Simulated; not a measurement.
# H-CC-H chair on Co(0001): work function and capacitance

How does H-CC-H chair on Co(0001) act as a gate dielectric or work-function layer?

Method: plane-wave DFT, PBEsol-D3(BJ), built-in PAW.

### Step 1. The starting structure

The cell holds 4 atoms: 4 Co. Cell: a = 2.508 Å, b = 2.508 Å, c = 24.111 Å, α = 90.0°, β = 90.0°, γ = 120.0°. Vacuum lies along c.

As a file:

```cif
data_structure
_symmetry_space_group_name_H-M 'P 1'
_symmetry_Int_Tables_number 1
_cell_length_a 2.5080
_cell_length_b 2.5080
_cell_length_c 24.1107
_cell_angle_alpha 90.000
_cell_angle_beta 90.000
_cell_angle_gamma 120.000
_cell_volume 131.34
loop_
_atom_site_label
_atom_site_type_symbol
_atom_site_fract_x
_atom_site_fract_y
_atom_site_fract_z
_atom_site_occupancy
Co1 Co 0.33333 0.66667 0.37328 1
Co2 Co 0.00000 0.00000 0.45776 1
Co3 Co 0.33333 0.66667 0.54224 1
Co4 Co 0.00000 0.00000 0.62672 1
```

### Step 2. The bare metal

The metal alone, strained to the film's lattice, gives the work function from which the change is counted. The dipole correction removes the false field that a one-sided slab makes across the periodic vacuum, so each face gets a flat vacuum level of its own.

input.yaml reads:

```yaml
crystal:
  lattice:
    - [2.508, 0.0, 0.0]
    - [-1.254, 2.1719917127, 0.0]
    - [0.0, 0.0, 24.1107255937]
  atoms:
    - { symbol: Co, position: [0.33333333, 0.66666667, 0.3732778578], spin: 1.7 }
    - { symbol: Co, position: [0.0, 0.0, 0.4577592859], spin: 1.7 }
    - { symbol: Co, position: [0.33333333, 0.66666667, 0.5422407141], spin: 1.7 }
    - { symbol: Co, position: [0.0, 0.0, 0.6267221422], spin: 1.7 }
magnetization:
  spin_polarized: true
kpoints:
  mp_grid: { grid: [18, 18, 1] }
hamiltonian:
  xc: pbesol
  dispersion: d3bj
scf:
  occupations: { method: fermi_dirac, width: 0.1 }
  convergence: { dr2_threshold: 1.0e-09 }
efield:
  axis: 3
  dipole_correction: true
  ramp_position: 0.97
  ramp_width: 0.06
relax:
  f_tol: 0.005
  max_steps: 90
  constraints: [{ sites: [0, 1] }]
output:
  write_potential: true
  write_density: true
  volumetric_format: npy
```

On the command line:

```sh
$ dft run input.yaml --threads 4 --pin off --max-ram 12288MiB --backend cpu --events-out ev --progress --plain --runs-dir out
```

Numbers of over 12 decimals in the logs are rounded to 6 here.

Log:

```text
Engine: dft, aarch64-unknown-linux-gnu
Pseudopotentials: kind: paw
Pseudopotential: Co, paw, valence charge 17, recommended cutoff 420 eV (normal), Co.paw
Functional definition: PBEsol
  exchange = pbesol_x
  correlation = pbesol_c
Crystal: 4 atoms, lattice volume = 131.340 Å³
Basis set: ecut = 420 eV, 2559 PW (Γ), exchange–correlation on 36×36×324 points (8 copies of the dense FFT grid, shifted against one another)
Bands: 45, of which v1, the nominal top of the filled ones, is band 34 counted from 1 (33 counted from 0)
Symmetry: 6 space group operations
k-points: 37 of 324 (time reversal used)
Non-local potential: Co, projectors of the file, l = 0: 3, l = 1: 2, l = 2: 3, l = 3: 1
PAW form: soft (Blöchl's): semilocal exchange-correlation on the pseudo side does not see the compensation charge
PAW frozen core: Co, regenerated for the run's functional, and the local potential with it (the file was generated under x = pbe(κ = 0.804, μ = 0.219515), c = pbe(β = 0.066725))
PAW one-centre angular grid: Co, 590 points (default); XC on 64 Gauss nodes
Initial density: superposition of atomic densities (neutral atoms: chi_scale 0, normalization atom)
Starting moments: Σ|m| = 6.8 μB on 4 of 4 sites
Initial wavefunctions: pseudopotential atomic-orbital guess
Functional: x = pbesol(κ = 0.804, μ = 0.123457), c = pbesol(β = 0.046)
SCF iter   1: F=—  HF=-20369.882282 eV  |F-HF|=—  |Δ(HF+E_count)|=         —  Δρ=5.42e-2 (↑1.34e-2 ↓5.42e-2)  dr2=6.29e0  dr2_m=6.60e-1  M=6.827 μB ∫|m|=7.021 μB  β_m=1.00  ethr=3.10e-3  p=0.000 e·Å  D=2.88e-13 V/Å  ΔV_dip=-0.00 eV  dr2_dipole=5.50e-8  V_vac-E_F(+/−)=7.52/7.52 eV  ⟨swp⟩=11.9  Hψ=17889  notcnv=0  defer=22
Mixer restart at iter 1: flushing history
efield: sawtooth ramp at fractional position 0.9700 (set: `efield.ramp_position`, or a place that a band, a saddle search or an elastic batch's reference lends), width 0.0600; the density the first Hamiltonian is built on has a dipole p = 0.000 e·Å; the dipole correction subtracts the counter field D = 2.88e-13 V/Å, which shifts the + side's vacuum level by -0.00 eV against the − side's; the planar-averaged density in the ramp window peaks in size at 1.0e-5 e/Å³
preconditioner: auto → LDOS  [metal: Δε(μ)=0.019 eV  Ē_g=6.924 eV  σ=0.100 eV  W_gap=0.05  n_scr=18 (ndim 8)  ℏωp=19.4 eV  f_vac=0.597  D(μ)=4.53/eV (n_scr^D=18)]
spin=Collinear: LDOS preconditioning applied to the charge; magnetization (m = ρ↑ − ρ↓) channel mixes plain (no charge-response kernel on spin).
SCF iter   2: F=—  HF=-20368.632094 eV  |F-HF|=—  |Δ(HF+E_count)|=    1.25e0  Δρ=1.23e-2 (↑1.23e-2 ↓7.68e-3)  dr2=4.08e-1  dr2_m=7.51e-2  M=6.849 μB ∫|m|=7.293 μB  β_m=0.33  ethr=3.10e-3  p=-0.000 e·Å  D=-1.39e-5 V/Å  ΔV_dip=0.00 eV  dr2_dipole=2.80e-11  V_vac-E_F(+/−)=6.58/6.58 eV  ⟨swp⟩=2.9  Hψ=6192  notcnv=0  defer=102
density mixer auto → msr1: a metal under ldos (density of states about μ 3.22 of a free-electron gas's, 18 screened modes)
SCF iter   3: F=—  HF=-20369.837602 eV  |F-HF|=—  |Δ(HF+E_count)|=    1.21e0  Δρ=6.03e-3 (↑6.03e-3 ↓5.31e-3)  dr2=9.56e-2  dr2_m=2.74e-2  M=6.846 μB ∫|m|=7.348 μB  β_m=0.52  ethr=6.00e-4  p=-0.000 e·Å  D=-7.32e-6 V/Å  ΔV_dip=0.00 eV  dr2_dipole=6.05e-10  V_vac-E_F(+/−)=6.05/6.05 eV  ⟨swp⟩=2.7  Hψ=5796  notcnv=0  defer=102
SCF iter   4: F=—  HF=-20370.976686 eV  |F-HF|=—  |Δ(HF+E_count)|=         —  Δρ=5.04e-3 (↑5.04e-3 ↓2.77e-3)  dr2=4.11e-2  dr2_m=7.64e-3  M=6.860 μB ∫|m|=7.467 μB  β_m=0.52  ethr=1.41e-4  p=-0.000 e·Å  D=-6.06e-6 V/Å  ΔV_dip=0.00 eV  dr2_dipole=4.14e-9  V_vac-E_F(+/−)=5.36/5.36 eV  ⟨swp⟩=3.2  Hψ=7180  notcnv=0  defer=103
SCF iter   5: F=—  HF=-20371.115530 eV  |F-HF|=—  |Δ(HF+E_count)|=   1.39e-1  Δρ=2.09e-3 (↑1.97e-3 ↓2.09e-3)  dr2=1.25e-2  dr2_m=1.63e-3  M=6.811 μB ∫|m|=7.430 μB  β_m=0.75  ethr=6.04e-5  p=-0.000 e·Å  D=-4.91e-7 V/Å  ΔV_dip=0.00 eV  dr2_dipole=2.31e-11  V_vac-E_F(+/−)=5.23/5.23 eV  ⟨swp⟩=2.5  Hψ=6314  notcnv=0  defer=112
SCF iter   6: F=—  HF=-20371.139805 eV  |F-HF|=—  |Δ(HF+E_count)|=   2.43e-2  Δρ=8.61e-4 (↑8.61e-4 ↓7.06e-4)  dr2=2.41e-3  dr2_m=3.94e-5  M=6.785 μB ∫|m|=7.415 μB  β_m=0.74  ethr=1.83e-5  p=-0.000 e·Å  D=-2.50e-6 V/Å  ΔV_dip=0.00 eV  dr2_dipole=2.23e-9  V_vac-E_F(+/−)=5.15/5.15 eV  ⟨swp⟩=2.3  Hψ=6252  notcnv=0  defer=114
SCF iter   7: F=—  HF=-20371.140684 eV  |F-HF|=—  |Δ(HF+E_count)|=   8.79e-4  Δρ=8.48e-4 (↑8.48e-4 ↓6.52e-4)  dr2=2.31e-3  dr2_m=2.04e-5  M=6.779 μB ∫|m|=7.411 μB  β_m=0.59  ethr=3.54e-6  p=0.000 e·Å  D=1.46e-6 V/Å  ΔV_dip=-0.00 eV  dr2_dipole=2.43e-9  V_vac-E_F(+/−)=5.14/5.14 eV  ⟨swp⟩=3.0  Hψ=7415  notcnv=0  defer=114
SCF iter   8: F=—  HF=-20371.140284 eV  |F-HF|=—  |Δ(HF+E_count)|=   4.00e-4  Δρ=1.94e-4 (↑1.94e-4 ↓1.43e-4)  dr2=1.05e-4  dr2_m=6.43e-6  M=6.778 μB ∫|m|=7.412 μB  β_m=0.77  ethr=3.39e-6  p=-0.000 e·Å  D=-7.73e-8 V/Å  ΔV_dip=0.00 eV  dr2_dipole=5.59e-12  V_vac-E_F(+/−)=5.12/5.12 eV  ⟨swp⟩=2.0  Hψ=4829  notcnv=0  defer=114
SCF iter   9: F=—  HF=-20371.140301 eV  |F-HF|=—  |Δ(HF+E_count)|=   1.69e-5  Δρ=5.26e-5 (↑1.58e-5 ↓5.26e-5)  dr2=1.52e-5  dr2_m=1.11e-6  M=6.777 μB ∫|m|=7.414 μB  β_m=0.75  ethr=1.54e-7  p=0.000 e·Å  D=1.59e-7 V/Å  ΔV_dip=-0.00 eV  dr2_dipole=6.17e-10  V_vac-E_F(+/−)=5.11/5.11 eV  ⟨swp⟩=2.1  Hψ=5862  notcnv=0  defer=115
SCF iter  10: F=—  HF=-20371.140300 eV  |F-HF|=—  |Δ(HF+E_count)|=   9.31e-7  Δρ=2.34e-5 (↑1.84e-5 ↓2.34e-5)  dr2=3.11e-6  dr2_m=3.56e-8  M=6.776 μB ∫|m|=7.414 μB  β_m=0.88  ethr=2.24e-8  p=-0.000 e·Å  D=-3.32e-7 V/Å  ΔV_dip=0.00 eV  dr2_dipole=8.21e-11  V_vac-E_F(+/−)=5.11/5.11 eV  ⟨swp⟩=1.8  Hψ=3841  notcnv=0  defer=115
SCF iter  11: F=—  HF=-20371.140302 eV  |F-HF|=—  |Δ(HF+E_count)|=   1.78e-6  Δρ=8.34e-6 (↑8.34e-6 ↓6.61e-6)  dr2=1.77e-7  dr2_m=8.75e-9  M=6.777 μB ∫|m|=7.414 μB  β_m=0.78  ethr=4.57e-9  p=0.000 e·Å  D=1.15e-6 V/Å  ΔV_dip=-0.00 eV  dr2_dipole=1.34e-9  V_vac-E_F(+/−)=5.11/5.11 eV  ⟨swp⟩=2.2  Hψ=5323  notcnv=0  defer=115
SCF iter  12: F=—  HF=-20371.140302 eV  |F-HF|=—  |Δ(HF+E_count)|=  7.64e-10  Δρ=4.57e-6 (↑3.55e-6 ↓4.57e-6)  dr2=6.30e-8  dr2_m=3.42e-9  M=6.776 μB ∫|m|=7.414 μB  β_m=0.66  ethr=2.61e-10  p=-0.000 e·Å  D=-1.40e-6 V/Å  ΔV_dip=0.00 eV  dr2_dipole=3.16e-9  V_vac-E_F(+/−)=5.11/5.11 eV  ⟨swp⟩=3.3  Hψ=6937  notcnv=0  defer=115
SCF iter  13: F=—  HF=-20371.140302 eV  |F-HF|=—  |Δ(HF+E_count)|=   1.21e-8  Δρ=3.22e-6 (↑2.16e-6 ↓3.22e-6)  dr2=2.86e-8  dr2_m=1.44e-9  M=6.777 μB ∫|m|=7.414 μB  β_m=0.58  ethr=9.26e-11  p=0.000 e·Å  D=7.68e-7 V/Å  ΔV_dip=-0.00 eV  dr2_dipole=1.96e-9  V_vac-E_F(+/−)=5.11/5.11 eV  ⟨swp⟩=2.2  Hψ=4948  notcnv=0  defer=115
[...]
SCF iter   5: F=—  HF=-20371.228102 eV  |F-HF|=—  |Δ(HF+E_count)|=   4.47e-5  Δρ=9.74e-5 (↑9.74e-5 ↓8.32e-5)  dr2=9.93e-6  dr2_m=8.87e-6  M=6.697 μB ∫|m|=7.294 μB  β_m=0.71  ethr=2.00e-7  p=0.003 e·Å  D=4.20e-3 V/Å  ΔV_dip=-0.10 eV  dr2_dipole=2.96e-6  V_vac-E_F(+/−)=5.01/5.11 eV  ⟨swp⟩=2.1  Hψ=4630  notcnv=0  defer=139
SCF iter   6: F=—  HF=-20371.228121 eV  |F-HF|=—  |Δ(HF+E_count)|=   1.93e-5  Δρ=7.74e-5 (↑7.74e-5 ↓3.55e-5)  dr2=9.87e-6  dr2_m=8.00e-7  M=6.697 μB ∫|m|=7.295 μB  β_m=0.61  ethr=1.46e-8  p=0.003 e·Å  D=4.26e-3 V/Å  ΔV_dip=-0.10 eV  dr2_dipole=7.92e-8  V_vac-E_F(+/−)=5.01/5.11 eV  ⟨swp⟩=2.6  Hψ=6601  notcnv=0  defer=139
SCF iter   7: F=—  HF=-20371.228119 eV  |F-HF|=—  |Δ(HF+E_count)|=   2.47e-6  Δρ=1.86e-5 (↑1.60e-5 ↓1.86e-5)  dr2=6.87e-7  dr2_m=1.84e-7  M=6.697 μB ∫|m|=7.296 μB  β_m=0.63  ethr=1.45e-8  p=0.003 e·Å  D=4.34e-3 V/Å  ΔV_dip=-0.10 eV  dr2_dipole=6.58e-8  V_vac-E_F(+/−)=5.01/5.11 eV  ⟨swp⟩=2.1  Hψ=5429  notcnv=0  defer=139
SCF iter   8: F=—  HF=-20371.228119 eV  |F-HF|=—  |Δ(HF+E_count)|=   4.35e-7  Δρ=1.42e-5 (↑1.42e-5 ↓6.62e-6)  dr2=5.08e-7  dr2_m=6.32e-8  M=6.697 μB ∫|m|=7.296 μB  β_m=0.56  ethr=1.01e-9  p=0.003 e·Å  D=4.34e-3 V/Å  ΔV_dip=-0.10 eV  dr2_dipole=7.17e-8  V_vac-E_F(+/−)=5.01/5.11 eV  ⟨swp⟩=2.8  Hψ=6691  notcnv=0  defer=139
SCF iter   9: F=—  HF=-20371.228119 eV  |F-HF|=—  |Δ(HF+E_count)|=   5.48e-8  Δρ=3.71e-6 (↑3.21e-6 ↓3.71e-6)  dr2=7.26e-8  dr2_m=5.79e-9  M=6.697 μB ∫|m|=7.296 μB  β_m=0.50  ethr=7.47e-10  p=0.003 e·Å  D=4.33e-3 V/Å  ΔV_dip=-0.10 eV  dr2_dipole=1.11e-8  V_vac-E_F(+/−)=5.01/5.11 eV  ⟨swp⟩=2.1  Hψ=4832  notcnv=0  defer=139
SCF iter  10: F=—  HF=-20371.228119 eV  |F-HF|=—  |Δ(HF+E_count)|=   4.84e-8  Δρ=1.61e-6 (↑1.61e-6 ↓1.43e-6)  dr2=5.29e-9  dr2_m=1.82e-9  M=6.698 μB ∫|m|=7.296 μB  β_m=0.50  ethr=1.07e-10  p=0.003 e·Å  D=4.34e-3 V/Å  ΔV_dip=-0.10 eV  dr2_dipole=7.09e-10  V_vac-E_F(+/−)=5.01/5.11 eV  ⟨swp⟩=2.3  Hψ=5231  notcnv=0  defer=139
SCF iter  11: F=—  HF=-20371.228119 eV  |F-HF|=—  |Δ(HF+E_count)|=   2.82e-9  Δρ=1.30e-6 (↑1.30e-6 ↓7.45e-7)  dr2=5.30e-9  dr2_m=9.00e-10  M=6.698 μB ∫|m|=7.296 μB  β_m=0.54  ethr=7.79e-12  p=0.003 e·Å  D=4.34e-3 V/Å  ΔV_dip=-0.10 eV  dr2_dipole=1.87e-9  V_vac-E_F(+/−)=5.01/5.11 eV  ⟨swp⟩=3.1  Hψ=6318  notcnv=0  defer=139
SCF iter  12: F=—  HF=-20371.228119 eV  |F-HF|=—  |Δ(HF+E_count)|=   1.24e-8  Δρ=6.58e-7 (↑5.62e-7 ↓6.58e-7)  dr2=5.10e-10  dr2_m=3.64e-10  M=6.698 μB ∫|m|=7.296 μB  β_m=0.61  ethr=7.79e-12  p=0.003 e·Å  D=4.34e-3 V/Å  ΔV_dip=-0.10 eV  dr2_dipole=1.13e-10  V_vac-E_F(+/−)=5.01/5.11 eV  ⟨swp⟩=2.5  Hψ=4633  notcnv=0  defer=139
SCF iter  13: F=—  HF=-20371.228119 eV  |F-HF|=—  |Δ(HF+E_count)|=   5.63e-9  Δρ=4.01e-7 (↑4.01e-7 ↓2.29e-7)  dr2=5.33e-10  dr2_m=9.36e-11  M=6.698 μB ∫|m|=7.296 μB  β_m=0.71  ethr=1.00e-12  p=0.003 e·Å  D=4.34e-3 V/Å  ΔV_dip=-0.10 eV  dr2_dipole=1.56e-10  V_vac-E_F(+/−)=5.01/5.11 eV  ⟨swp⟩=2.7  Hψ=6387  notcnv=0  defer=139
SCF iter  14: F=—  HF=-20371.228119 eV  |F-HF|=—  |Δ(HF+E_count)|=   2.17e-9  Δρ=8.66e-7 (↑2.20e-7 ↓8.66e-7)  dr2=4.34e-9  dr2_m=1.61e-10  M=6.698 μB ∫|m|=7.296 μB  β_m=0.70  ethr=1.00e-12  p=0.003 e·Å  D=4.34e-3 V/Å  ΔV_dip=-0.10 eV  dr2_dipole=1.18e-9  V_vac-E_F(+/−)=5.01/5.11 eV  ⟨swp⟩=2.2  Hψ=4522  notcnv=0  defer=139
SCF iter  15: F=-20371.228119 eV  HF=-20371.228119 eV  |F-HF|=8.55e-10  |Δ(HF+E_count)|=  1.82e-11  Δρ=3.58e-7 (↑7.82e-8 ↓3.58e-7)  dr2=5.98e-10  dr2_m=3.06e-11  M=6.698 μB ∫|m|=7.296 μB  ethr=1.00e-12  p=0.003 e·Å  D=4.34e-3 V/Å  ΔV_dip=-0.10 eV  dr2_dipole=1.56e-10  V_vac-E_F(+/−)=5.01/5.11 eV  ⟨swp⟩=6.1  Hψ=17289  notcnv=0
SCF 4 converged in 15 iterations: F = -20371.228119 eV  dr2 = 5.98e-10
relax step   4: F+E_penalty+E_count = -20371.22811901 eV  Δ(F+E_penalty+E_count) = -1.094e-3 eV  max|allowed force component| = 3.061e-3 eV/Å  Δτ_max = 0.0180 Å  (15 SCF iters, accepted)
NSCF: frozen V_eff on 37 k-points
the band table was solved once a step of the walk had ended and its energy, with any forces and stress, was formed, with the checks that follow a solve (17798 applications of the Hamiltonian). They found nothing against the state; the energy, forces and stress were not computed again (output.eigenvalues in the input reference)
WARN: The output density's exchange-correlation potential varies sharply where the density is thin. Do not read a vacuum level from v_tot or v_xc, or from such a field of the output density. On a cell that repeats whose density bears no net charge and no dipole along the vacuum's axis use v_es (v_loc + v_h of the components); under efield.dipole_correction with no amplitude use v_es + v_field, which holds any externa [...]
SCF converged after 15 iterations
Magnetization: 6.6975 μB (37.3488 up, 30.6512 down)
Absolute magnetization: 7.2980 μB (∫|ρ↑−ρ↓|, with the PAW one-centre terms)
Spin contamination: 0.1257 ħ² per cell (⟨S²⟩ above its minimum at these occupations)
Per-site moments (μB) at R_I (Å): [(1.814299, 1.030894), (1.695634, 1.008518), (1.669133, 0.982543), (1.760527, 0.982543)]
Free energy (F): -20371.228119 eV
Harris-Foulkes:  -20371.228119 eV  (|F-HF|=8.55e-10)
Internal energy: -20371.097312 eV  (E = F + TS)
E sigma→0 (E₀):  -20371.162716 eV
Entropy (-TS):   -0.130807 eV (-32.702 meV/atom)
Fermi energy:    2.832396 eV
Dipole field:    D = 0.004363 V/Å  (p = 0.003167 e·Å, saw-weighted, corrected)
Work function:   Φ+ = 5.0064 eV   Φ− = 5.1116 eV
Levels:          The Fermi level and band energies are counted from a zero that moves with the ramp; work functions are not
--- Per-component energies (eV) ---
  E_band       = -2044.982875
  E_kinetic    = 1811.232950
  E_local      = -154556.106590  (includes V_loc(G=0)·N_el)
  E_nonlocal   = 1827.735673
  E_hartree    = 75819.257484
  E_xc         = -627.428209
  E_vxc        = -813.245941  (∫ρ·V_xc dr)
  E_paw        = -5933.352509  (= ΣΔE_a)
  E_vpaw       = -1953.135771  (= ΣTr[D̂ρ^β])
  E_aug_tail   = 0.000217  (compensation charges beyond the density's cutoff)
  E_efield     = 0.000007  (sawtooth field / dipole correction)
  E_vefield    = 0.020746  (∫n·V_field dr)
  E_ewald      = 61287.840358
  E_disp       = -1.030370  (pairwise vdW)
  E_core_change = 0.753677  (= ΣΔE_core)
  E_smearing   = -0.130807  (= −TS)
  E_closure    = 0.000000  (closes the sum)
  Σ components = -20371.228119   (vs F -20371.228119, Δ=0.00e0)
--- Forces (eV/Å), atoms counted from 1 ---
  atom   1  Co     0.00000000     0.00000000     0.84687593
  atom   2  Co     0.00000000    -0.00000000    -0.84972252
  atom   3  Co     0.00000000     0.00000000     0.00306085
  atom   4  Co     0.00000000    -0.00000000    -0.00022173
  max |Σ_I F_I| component: 7.47e-6 eV/Å
--- Band table (eV; the first three rows and the last of 74) ---
  k-point 0 ↑: bands = [... 30 lower, 0.4937, 1.0146, 1.0146, 1.4601, 1.4601, 1.8138, 1.8138, 2.0156, ... 7 higher]
  k-point 1 ↑: bands = [... 30 lower, 0.5347, 0.9779, 1.0000, 1.4074, 1.4498, 1.5672, 1.8072, 1.8140, ... 7 higher]
  k-point 2 ↑: bands = [... 30 lower, 0.6515, 0.8435, 0.9801, 1.1390, 1.3997, 1.4254, 1.8136, 1.8389, ... 7 higher]
  k-point 36 ↓: bands = [... 30 lower, 2.9584, 3.5728, 3.7030, 3.7058, 3.8130, 3.8849, 8.3780, 8.7707, ... 7 higher]
--- Relaxed structure (4 steps of the walk, 4 accepted, 0 SCFs on fresh bases) ---
  F+E_penalty+E_count = -20371.22811901 eV   max|allowed force component| = 3.061e-3 eV/Å
  atoms:
    - { symbol: Co, position: [0.333333, 0.666667, 0.3732778578] }
    - { symbol: Co, position: [-1.850371700815423e-17, 2.775557561562891e-17, 0.4577592859] }
    - { symbol: Co, position: [0.333333, 0.666667, 0.539465] }
    - { symbol: Co, position: [-2.031474827632296e-17, 2.4133513079291457e-17, 0.617905] }
```

Elapsed: 72 s, on 4 threads of Arm Neoverse V1, shared host; peak memory 0.63 GiB.

The steps of the relaxation:

| step | energy less that of the first step (eV) | largest force component (eV/Å) |
| --- | --- | --- |
| 1 | 0.0000 | 0.8893 |
| 2 | -0.0637 | 0.5247 |
| 3 | -0.0867 | 0.1328 |
| 4 | -0.0878 | 0.0031 |

The run keeps the 6 symmetry operations that it works with, so distortions that break them were not tested.

The atoms that moved most (Å):

```
atom     dx     dy      dz  length
 Co4  0.000  0.000  -0.213   0.213
 Co3  0.000  0.000  -0.067   0.067
```

Final coordinates:

```cif
data_structure
_symmetry_space_group_name_H-M 'P 1'
_symmetry_Int_Tables_number 1
_cell_length_a 2.5080
_cell_length_b 2.5080
_cell_length_c 24.1107
_cell_angle_alpha 90.000
_cell_angle_beta 90.000
_cell_angle_gamma 120.000
_cell_volume 131.34
loop_
_atom_site_label
_atom_site_type_symbol
_atom_site_fract_x
_atom_site_fract_y
_atom_site_fract_z
_atom_site_occupancy
Co1 Co 0.33333 0.66667 0.37328 1
Co2 Co 0.00000 0.00000 0.45776 1
Co3 Co 0.33333 0.66667 0.53946 1
Co4 Co 0.00000 0.00000 0.61791 1
```

This step gave:

- energy at zero smearing: -20371.1627 eV
- total moment: 6.698 μB
- site moments: 1.814, 1.696, 1.669, 1.761 μB
- work function, upper face: 5.006 eV
- work function, lower face: 5.112 eV
- dipole along the normal: 0.003167 e·Å
- step between the vacuum levels: -0.1052 eV

Running mean over 2.037 and then 4.947 Å of the planar mean; the ramp of the sawtooth is left out. The electron's electrostatic potential energy less the Fermi level by z:

z (Å), electron's electrostatic potential energy less the Fermi level (eV) and a bar from the least value:
```
      3.0        5.1 ##############################
      3.5        5.1 ##############################
      4.0        5.1 ##############################
      4.5        5.1 ##############################
      5.0        4.9 ##############################
      5.5        4.4 #############################
      6.0        3.3 ###########################
      6.5        1.8 ########################
      7.0        0.2 #####################
      7.5       -1.4 ##################
      8.0       -2.9 ###############
      8.5       -4.5 ############
      9.0       -6.1 #########
      9.5       -7.7 ######
     10.0       -9.1 ####
     10.5      -10.1 ##
     11.0      -10.6 #
     11.5      -10.8 
     12.0      -11.0 
     12.5      -11.0 
     13.0      -10.9 
     13.5      -10.4 #
     14.0       -9.3 ###
     14.5       -7.8 ######
     15.0       -6.2 #########
     15.5       -4.6 ############
     16.0       -3.0 ###############
     16.5       -1.3 ##################
     17.0        0.4 #####################
     17.5        2.0 ########################
     18.0        3.4 ###########################
     18.5        4.4 #############################
     19.0        4.8 ##############################
     19.5        5.0 ##############################
     20.0        5.0 ##############################
     20.5        5.0 ##############################
     21.0        5.0 ##############################
```

Site moment by atom:

| atom | site moment (μB) |
| --- | --- |
| Co1 | 1.81 |
| Co2 | 1.70 |
| Co3 | 1.67 |
| Co4 | 1.76 |

The relaxation took 4 steps and lowered the energy by 0.088 eV; the largest force on the free atoms ends at 0.0031 eV/Å.

The work function of the upper face is 5.01 eV.

(Continued in part 2 of 7.)

[Logs are printed without paths, hosts, clocks, repeated set-up lines and the standing remarks that a program may print on its own settings, such as how far it seeks lower states.]

[Hosts, paths, dates, database ids (printed as entryN), source tags and the programs' standing remarks are cut or masked in the printed files.]

[Maps of the electrostatic potential energy from the program leave out the sawtooth potential of an applied field or a dipole correction, so their vacuum need not be flat; planar profiles and work functions include it.]
